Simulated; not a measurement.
# I(V) of Ru(0001) + 1 ML S (top) / vacuum / Ru(0001), part 2 of 2

Aim: the current through Ru(0001) + 1 ML S (top) / vacuum / Ru(0001) against voltage, with the density solved under bias.

unnamed code; plane-wave DFT, PBE, PAW files; relaxation of a short slab with its outermost layers held (the session's first sound run).

So far. Step 2 (Relaxing the junction's middle): The largest force component on a free atom ends at 0.0023 eV/Å, under the tolerance of 0.03, after 5 steps.

### Step 3. The bias sweep

Bulk layers are now laid under and over the relaxed middle, so that the leads repeat exactly. The density is solved on a 8×8 mesh with one point along the slab's normal, since vacuum closes the cell; the transmission takes a finer 18×18 mesh, because tunnelling weighs small parts of the zone. The current is taken at 300 K, and the energy step of 0.036 eV resolves that Fermi function; the density is filled with the wider smearing of 0.1 eV, which the coarser mesh needs. The outer part of each lead acts as a reservoir. Both signs of the bias are run because the two electrodes differ.

This step: plane-wave DFT, PBE, PAW files; density and current solved under bias between two reservoirs (Landauer), middle relaxed in a short slab, bulk layers laid on.

System of this step: Ru(0001) + 1 ML S (top) / vacuum / Ru(0001). The cell holds 24 atoms: 23 Ru and 1 S. Its edges and angles: a = 2.706 Å, b = 2.706 Å, c = 65.317 Å, α = 90.0°, β = 90.0°, γ = 120.0°. It derives from Ru. Regions: left lead, 13 atoms (12 Ru and 1 S); right lead, 11 atoms (11 Ru). Vacuum lies along c.

The input, input.yaml:

```yaml
crystal:
  lattice:
    - [2.7058, 0.0, 0.0]
    - [-1.3529, 2.3432915376, 0.0]
    - [0.0, 0.0, 65.3174349195]
  atoms:
    - { symbol: Ru, position: [0.3333333333, 0.6666666667, 0.107168936] }
    - { symbol: Ru, position: [0.0, 0.0, 0.139946555] }
    - { symbol: Ru, position: [0.3333333333, 0.6666666667, 0.1727241741] }
    - { symbol: Ru, position: [0.0, 0.0, 0.2055017932] }
    - { symbol: Ru, position: [0.3333333333, 0.6666666667, 0.2382794122] }
    - { symbol: Ru, position: [0.0, 0.0, 0.2710570313] }
    - { symbol: Ru, position: [0.3333333333, 0.6666666667, 0.3038346503] }
    - { symbol: Ru, position: [0.0, 0.0, 0.3366122694] }
    - { symbol: Ru, position: [0.3333333333, 0.6666666667, 0.3693898885] }
    - { symbol: Ru, position: [0.0, 0.0, 0.4021675075] }
    - { symbol: Ru, position: [0.3333333333, 0.6666666667, 0.435012849] }
    - { symbol: Ru, position: [0.0, 0.0, 0.4678734003] }
    - { symbol: S, position: [0.0, 0.0, 0.5024793176] }
    - { symbol: Ru, position: [0.0, 0.0, 0.5659562499] }
    - { symbol: Ru, position: [0.3333333333, 0.6666666667, 0.5978324925] }
    - { symbol: Ru, position: [0.0, 0.0, 0.6306101115] }
    - { symbol: Ru, position: [0.3333333333, 0.6666666667, 0.6633877306] }
    - { symbol: Ru, position: [0.0, 0.0, 0.6961653497] }
    - { symbol: Ru, position: [0.3333333333, 0.6666666667, 0.7289429687] }
    - { symbol: Ru, position: [0.0, 0.0, 0.7617205878] }
    - { symbol: Ru, position: [0.3333333333, 0.6666666667, 0.7944982068] }
    - { symbol: Ru, position: [0.0, 0.0, 0.8272758259] }
    - { symbol: Ru, position: [0.3333333333, 0.6666666667, 0.860053445] }
    - { symbol: Ru, position: [0.0, 0.0, 0.892831064] }
kpoints:
  mp_grid: { grid: [8, 8, 1] }
hamiltonian:
  xc: pbe
scf:
  occupations: { method: fermi_dirac, width: 0.1 }
  max_iter: 80
output:
  current_voltage:
    leads: [[3, 5], [19, 21]]
    bias: [0.5, -0.5, 1.0, -1.0]
    kmesh: [18, 18]
    de: 0.036
    electrode_ends: [12, 13]
  write_potential: true
  write_density: true
  volumetric_format: npy
  elf: true
```

Launch:

```bash
dft run input.yaml --threads 4 --pin off --max-ram 15360MiB --backend cpu --events-out ev --progress --plain --runs-dir out
```

Numbers of over 12 decimals in the logs are rounded to 6 here.

What it wrote:

```text
[...]
Crystal: 24 atoms, lattice volume = 414.144 Å³
Basis set: ecut = 420 eV, 8181 PW (Γ)
Bands: 225, of which v1, the nominal top of the filled ones, is band 187 counted from 1 (186 counted from 0)
Symmetry: 6 space group operations
[...]
k-points: 10 of 64 (time reversal used)
[...]
SCF iter   1: F=—  HF=-136109.240543 eV  |F-HF|=—  |Δ(HF+E_count)|=         —  Δρ=2.27e-2  dr2=1.73e2  ethr=1.77e-3  ⟨swp⟩=6.8  Hψ=8336  notcnv=0  defer=14
[...]
SCF iter  10: F=-136108.595688 eV  HF=-136108.595688 eV  |F-HF|=2.02e-8  |Δ(HF+E_count)|=   3.08e-7  Δρ=2.33e-6  dr2=8.44e-8  ethr=2.67e-11  ⟨swp⟩=7.8  Hψ=6286  notcnv=0
SCF 1 converged in 10 iterations: F = -136108.595688 eV  dr2 = 8.44e-8
[...]
bias +0 V, iteration  1: dr2 3.47e-1 eV, mean Fermi level 17.0464 eV
bias +0 V, iteration  2: dr2 2.89e-2 eV, mean Fermi level 17.0503 eV
bias +0 V, iteration  3: dr2 2.22e-3 eV, mean Fermi level 17.0494 eV
bias +0 V, iteration  4: dr2 3.16e-4 eV, mean Fermi level 17.0506 eV
bias +0 V, iteration  5: dr2 1.50e-5 eV, mean Fermi level 17.0512 eV
bias +0 V, iteration  6: dr2 1.37e-6 eV, mean Fermi level 17.0513 eV
bias +0 V, iteration  7: dr2 1.34e-7 eV, mean Fermi level 17.0514 eV
bias +0 V, iteration  8: dr2 1.15e-8 eV, mean Fermi level 17.0514 eV
bias +0.5 V, iteration  1: dr2 6.09e2 eV, mean Fermi level 17.0550 eV
bias +0.5 V, iteration  2: dr2 1.11e2 eV, mean Fermi level 17.0426 eV
bias +0.5 V, iteration  3: dr2 7.17e-1 eV, mean Fermi level 17.0398 eV
bias +0.5 V, iteration  4: dr2 8.50e-3 eV, mean Fermi level 17.0376 eV
bias +0.5 V, iteration  5: dr2 7.20e-4 eV, mean Fermi level 17.0380 eV
bias +0.5 V, iteration  6: dr2 1.01e-4 eV, mean Fermi level 17.0376 eV
bias +0.5 V, iteration  7: dr2 6.00e-6 eV, mean Fermi level 17.0376 eV
bias +0.5 V, iteration  8: dr2 9.30e-7 eV, mean Fermi level 17.0376 eV
bias +0.5 V, iteration  9: dr2 7.48e-8 eV, mean Fermi level 17.0376 eV
bias -0.5 V, iteration  1: dr2 2.08e-2 eV, mean Fermi level 17.0658 eV
bias -0.5 V, iteration  2: dr2 2.94e-3 eV, mean Fermi level 17.0658 eV
bias -0.5 V, iteration  3: dr2 8.99e-5 eV, mean Fermi level 17.0658 eV
bias -0.5 V, iteration  4: dr2 4.42e-6 eV, mean Fermi level 17.0658 eV
bias -0.5 V, iteration  5: dr2 1.03e-5 eV, mean Fermi level 17.0657 eV
bias -0.5 V, iteration  6: dr2 5.83e-7 eV, mean Fermi level 17.0658 eV
bias -0.5 V, iteration  7: dr2 4.99e-8 eV, mean Fermi level 17.0658 eV
bias +1 V, iteration  1: dr2 6.07e-2 eV, mean Fermi level 17.0228 eV
bias +1 V, iteration  2: dr2 6.78e-3 eV, mean Fermi level 17.0249 eV
bias +1 V, iteration  3: dr2 1.16e-3 eV, mean Fermi level 17.0253 eV
bias +1 V, iteration  4: dr2 1.01e-4 eV, mean Fermi level 17.0245 eV
bias +1 V, iteration  5: dr2 2.90e-5 eV, mean Fermi level 17.0249 eV
bias +1 V, iteration  6: dr2 2.12e-6 eV, mean Fermi level 17.0249 eV
bias +1 V, iteration  7: dr2 3.28e-7 eV, mean Fermi level 17.0249 eV
bias +1 V, iteration  8: dr2 1.59e-8 eV, mean Fermi level 17.0249 eV
bias -1 V, iteration  1: dr2 6.14e-1 eV, mean Fermi level 17.0824 eV
bias -1 V, iteration  2: dr2 7.93e-2 eV, mean Fermi level 17.0835 eV
bias -1 V, iteration  3: dr2 9.49e-3 eV, mean Fermi level 17.0842 eV
bias -1 V, iteration  4: dr2 3.16e-4 eV, mean Fermi level 17.0844 eV
bias -1 V, iteration  5: dr2 4.70e-4 eV, mean Fermi level 17.0834 eV
bias -1 V, iteration  6: dr2 2.10e-5 eV, mean Fermi level 17.0838 eV
bias -1 V, iteration  7: dr2 1.33e-6 eV, mean Fermi level 17.0838 eV
bias -1 V, iteration  8: dr2 1.90e-7 eV, mean Fermi level 17.0838 eV
bias -1 V, iteration  9: dr2 6.37e-8 eV, mean Fermi level 17.0838 eV
transmission: 185 of 1850 steps passed
transmission: 370 of 1850 steps passed
[...]
transmission: 1850 of 1850 steps passed
[...]
SCF converged after 10 iterations
Free energy (F): -136108.595688 eV
[...]
Internal energy: -136107.915030 eV  (E = F + TS)
E sigma→0 (E₀):  -136108.255359 eV
Entropy (-TS):   -0.680659 eV (-28.361 meV/atom)
Fermi energy:    17.039379 eV
[...]
--- Band table (eV; the first three rows and the last of 10) ---
  k-point 0: bands = [... 183 lower, 16.0240, 16.0240, 16.0767, 16.0767, 16.2665, 16.3463, 16.3463, 16.4456, ... 34 higher]
  k-point 1: bands = [... 183 lower, 15.6281, 15.6504, 15.6828, 15.9037, 15.9783, 16.0032, 16.0443, 16.0616, ... 34 higher]
  k-point 2: bands = [... 183 lower, 16.2930, 16.3145, 16.4161, 16.4301, 16.4833, 16.5187, 16.5559, 16.5886, ... 34 higher]
  k-point 9: bands = [... 183 lower, 17.5039, 17.7016, 17.7081, 17.7377, 17.9538, 17.9547, 17.9743, 17.9869, ... 34 higher]
--- Current–voltage curve ---
  leads      : [3, 5] from 7.00 to 30.56 and [19, 21] from 39.05 to 58.32 Å, reservoirs outside 21.99 and 46.06
  electrodes : end at 32.82 and 36.97 Å
  density    : 250 bands, filled at a thermal energy of 1.000e-1 eV; current at 300 K
  bias (V)   current (A)   every other point   every other energy   edges, levels   drop (V)   electrons moved   misfit (meV)   iterations
        +0      0.0000e0            0.0000e0             0.0000e0        0.0000e0     +0.000            0.00e0           59.4   8
      +0.5     1.3508e-6           1.0903e-6            1.3442e-6       2.1421e-8     +0.483           8.94e-3           53.1   9
      -0.5    -1.7083e-6          -1.6166e-6           -1.7104e-6       1.8649e-9     -0.481          -8.64e-3           64.5   7
        +1     2.2156e-6           1.8668e-6            2.2094e-6       8.1263e-8     +0.969           1.78e-2           47.5   8
        -1    -3.1961e-6          -3.1629e-6           -3.2133e-6       4.2919e-8     -0.953          -1.63e-2           72.1   9
  At 0 V the conductance is 3.1682e-6 S, 4.9968e13 S/m².
```

Run time: 11 min. Hardware: 4 threads of Intel Xeon Platinum 8488C (Sapphire Rapids), shared host; peak memory 2.9 GiB; 30 min of CPU time.

The column dr2 measures how far the density is from self-consistency, as an energy; F and HF (Harris–Foulkes) agree once it is small.

This step gave:

```
free energy                               : -136108.5957 eV
energy at zero smearing                   : -136108.2554 eV
Fermi energy                              : 17.04 eV
conductance at 0 V                        : 5.00e13 S/m²
conductance at 0 V per cell               : 0.04089 G₀
current at 0.5 V                          : 1.35e-6 A
voltage drop at 0.5 V                     : 0.4831 V
current at -0.5 V                         : -1.71e-6 A
voltage drop at -0.5 V                    : -0.4812 V
current at 1 V                            : 2.22e-6 A
voltage drop at 1 V                       : 0.9692 V
current at -1 V                           : -3.20e-6 A
voltage drop at -1 V                      : -0.9535 V
cell area                                 : 6.340 Å²
I/V at the lowest positive bias, per cell : 0.03487 G₀
```

Cell area 6.340 Å². Current through one cell, I against bias:

```csv
bias (V),"current through one cell, I (μA)"
-1.000,-3.20
-0.500,-1.71
0.000,0
0.500,1.35
1.000,2.22
```

Curves for up to five of the biases; the window between the two Fermi levels is ±V/2. The transmission per spin, zone mean by energy, zero at the mean Fermi level; read off at these points:

```csv
energy (eV),0 V,0.5 V,-0.5 V,1 V,-1 V
-0.792,-,-,-,0.0266,0.0191
-0.684,-,-,-,0.0209,0.0255
-0.576,-,-,-,0.0249,0.0381
-0.468,-,0.0349,0.0254,0.0242,0.0326
-0.324,-,0.0455,0.0683,0.0241,0.0304
-0.216,0.0404,0.0372,0.0479,0.0300,0.0313
-0.144,0.0461,0.0312,0.0567,0.0292,0.0624
-0.108,0.0429,0.0274,0.0401,0.0416,0.0623
0.000,0.0418,0.0325,0.0415,0.0305,0.0452
0.108,0.0320,0.0377,0.0392,0.0202,0.0431
0.144,0.0426,0.0338,0.0383,0.0166,0.0311
0.216,0.0324,0.0383,0.0654,0.0154,0.0435
0.324,-,0.0311,0.0430,0.0219,0.0337
0.468,-,0.0251,0.0385,0.0266,0.0589
0.576,-,-,-,0.0362,0.0444
0.684,-,-,-,0.0194,0.0537
0.792,-,-,-,0.0299,0.0486
```

Open channels of the leads at 0 V, zone mean against energy, zero at the Fermi level:

```csv
energy (eV),channels left,channels right
-0.288,1.34,1.34
-0.252,1.36,1.38
-0.216,1.38,1.38
-0.180,1.41,1.38
-0.144,1.49,1.49
-0.108,1.45,1.45
-0.072,1.47,1.43
-0.036,1.43,1.40
0.000,1.41,1.40
0.036,1.41,1.41
0.072,1.41,1.41
0.108,1.41,1.41
0.144,1.43,1.40
0.180,1.28,1.28
0.216,1.30,1.30
0.252,1.30,1.28
0.288,1.30,1.34
```

Hartree potential energy less that at 0 V, planar mean against z:

```csv
z (Å),0.5 V (eV),-0.5 V (eV),1 V (eV),-1 V (eV)
2.5,0.106,-0.109,0.210,-0.213
5.0,0.218,-0.219,0.437,-0.433
7.5,0.236,-0.235,0.473,-0.467
10.0,0.236,-0.235,0.473,-0.466
12.5,0.235,-0.234,0.472,-0.464
15.0,0.234,-0.233,0.469,-0.461
17.5,0.232,-0.231,0.466,-0.456
20.0,0.229,-0.227,0.461,-0.447
22.5,0.226,-0.227,0.456,-0.447
25.0,0.226,-0.225,0.451,-0.448
27.5,0.224,-0.223,0.444,-0.446
30.0,0.229,-0.227,0.445,-0.451
32.5,0.229,-0.221,0.452,-0.444
35.0,-0.118,0.119,-0.225,0.204
37.5,-0.253,0.255,-0.506,0.497
40.0,-0.257,0.252,-0.511,0.488
42.5,-0.255,0.252,-0.512,0.495
45.0,-0.257,0.255,-0.514,0.505
47.5,-0.256,0.257,-0.511,0.515
50.0,-0.259,0.259,-0.518,0.520
52.5,-0.262,0.262,-0.523,0.527
55.0,-0.264,0.264,-0.526,0.531
57.5,-0.264,0.264,-0.524,0.531
60.0,-0.254,0.255,-0.511,0.514
62.5,-0.150,0.148,-0.302,0.298
65.0,-0.0294,0.0271,-0.0617,0.0573
```

Electrostatic potential energy in the ca plane at fractional y = 1.000, with atoms of Ru and S within 0.2 Å of it. With pseudopotentials it is smooth inside the atoms' cores, unlike the true potential.

Values in eV, 5 rows by 16 columns, each cell a mean:
```
 15  13 -53 -21  16  16 -29 -46   1 -18  15  21   3 -63   1  15
  2  13   1   9   6   8   7   3  15   7  20  21  16  -2  13   2
 -7  11  14  16   0   3  15  15  19  17  21  21  19  14  15  -8
  8  13 -17   0  11  12  -4 -13  11  -4  18  21  13 -22  10   8
 17  13 -64 -29  17  16 -39 -56  -2 -17  13  21  -2 -75  -4  17
```
Columns run along c (16.0 Å, from fractional 0.36 to 0.61 of the cell; values clipped at the 3rd and 97th percentile), rows up along a (2.7 Å). Atoms in or near the plane, at fractional coordinates: Ru at (0.40, 0.00), Ru at (0.47, 0.00), S at (0.50, 0.00), Ru at (0.57, 0.00).

Valence density in the ca plane at fractional y = 1.000, with atoms of Ru and S within 0.2 Å of it. It is the smooth field of the valence electrons, not physical close to the nuclei.

Ten even steps from '0' (0.02 × 1e0 e/Å³) to '9' (9.82 × 1e0 e/Å³), each cell a mean:
```
00000168730000000269720010010000000388510000
00000024310000000134310000000000000134200000
01000001000001000001000000000000000001000011
01100000000011100000000000000000000000000011
01100000000001100000000000000000000000000011
00000012200000000012100000000000000022100000
00000147620000000157510010100000000267410000
00000179830000000279820110010000000499610000
```
Columns run along c (16.0 Å, from fractional 0.36 to 0.61 of the cell), rows up along a (2.7 Å). Atoms in or near the plane, at fractional coordinates: Ru at (0.40, 0.00), Ru at (0.47, 0.00), S at (0.50, 0.00), Ru at (0.57, 0.00).

ELF in the ca plane at fractional y = 1.000, with atoms of Ru and S within 0.2 Å of it. It is the smooth field of the valence electrons, not physical close to the nuclei.

Ten even steps from '0' (0.02) to '9' (0.89), each cell a mean:
```
32332475662332332575654972599610013665743322
22223356642322232366633787998400012466533222
23322233323233322233322467874100112233222233
35422333332235422323321123321000123332222354
34422222223234322222221346652000122232222244
22223245532222223345523688997300012355433222
32232366752322232476744885799510012676633322
33332463562333331563654960399710013753643333
```
Columns run along c (16.0 Å, from fractional 0.36 to 0.61 of the cell), rows up along a (2.7 Å). Atoms in or near the plane, at fractional coordinates: Ru at (0.40, 0.00), Ru at (0.47, 0.00), S at (0.50, 0.00), Ru at (0.57, 0.00).

The biased cycles converged, and the potential of a lead differs from one period to the next by at most 72 meV, more than the few hundredths of an eV wanted.

By hand: at 1 V the transmission averages 0.0301 per spin between −V/2 and V/2, so I ≈ G0 T V = 7.748×10⁻⁵ S × 0.0301 × 1 V = 2.3e-6 A, against 2.2e-6 A from the program's sum.

### Step 4. Differences of the sweep

This step: plane-wave DFT, PBE, PAW files; density and current solved under bias between two reservoirs (Landauer), differences of the sweep.

Table of dI/dV by differences by bias:

```csv
bias (V),dI/dV by differences (G0 a cell)
-0.750,0.0384
-0.250,0.0441
0.250,0.0349
0.750,0.0223
```

Rectification, by row:

```csv
|V| (V),I(+V) / |I(-V)|
0.5,0.7907
1,0.6932
```

### Step 5. What came out

| Item | Value |
| --- | --- |
| conductance at 0 V | 5.0e13 S/m² |
| current density at -1 V | -5.04e13 A/m² |
| current density at -0.5 V | -2.69e13 A/m² |
| current density at 0.5 V | 2.13e13 A/m² |
| current density at 1 V | 3.49e13 A/m² |
| voltage drop at 1 V | 0.969 V |

**Reading.** The junction passes 3.5e13 A/m² at 1 V and has a conductance of 5.0e13 S/m² at 0 V. With 0.041 G0 per surface cell the junction is in the tunnelling regime. 96.9 % of the bias falls between the cuts in the two leads at 1 V, the rest at the reservoirs. From 0.5 to 1 V in size, I/V changes by a factor of 0.82 on the positive branch (sublinear) and 0.94 on the negative one (near linear). At ±1 V the current is 1.4 times larger when the upper lead has the higher Fermi level, and the half mesh gives the same sense (1.7). The leads' potential fails to repeat by up to 72 meV, more than the few hundredths of an eV wanted. On every other k-point the current differs by up to 19 % (at 0.5 V), so the mesh isn't converged. After relaxation the S layer stands 2.3 Å over the lower face and 4.1 Å under the upper one. A full monolayer in a 1×1 cell is an idealisation; many of these adsorbates order at lower coverage.

[Logs are printed without paths, hosts, clocks, repeated set-up lines and the standing remarks that a program may print on its own settings, such as how far it seeks lower states.]

[Hosts, paths, dates, database ids (printed as entryN), source tags and the programs' standing remarks are cut or masked in the printed files.]
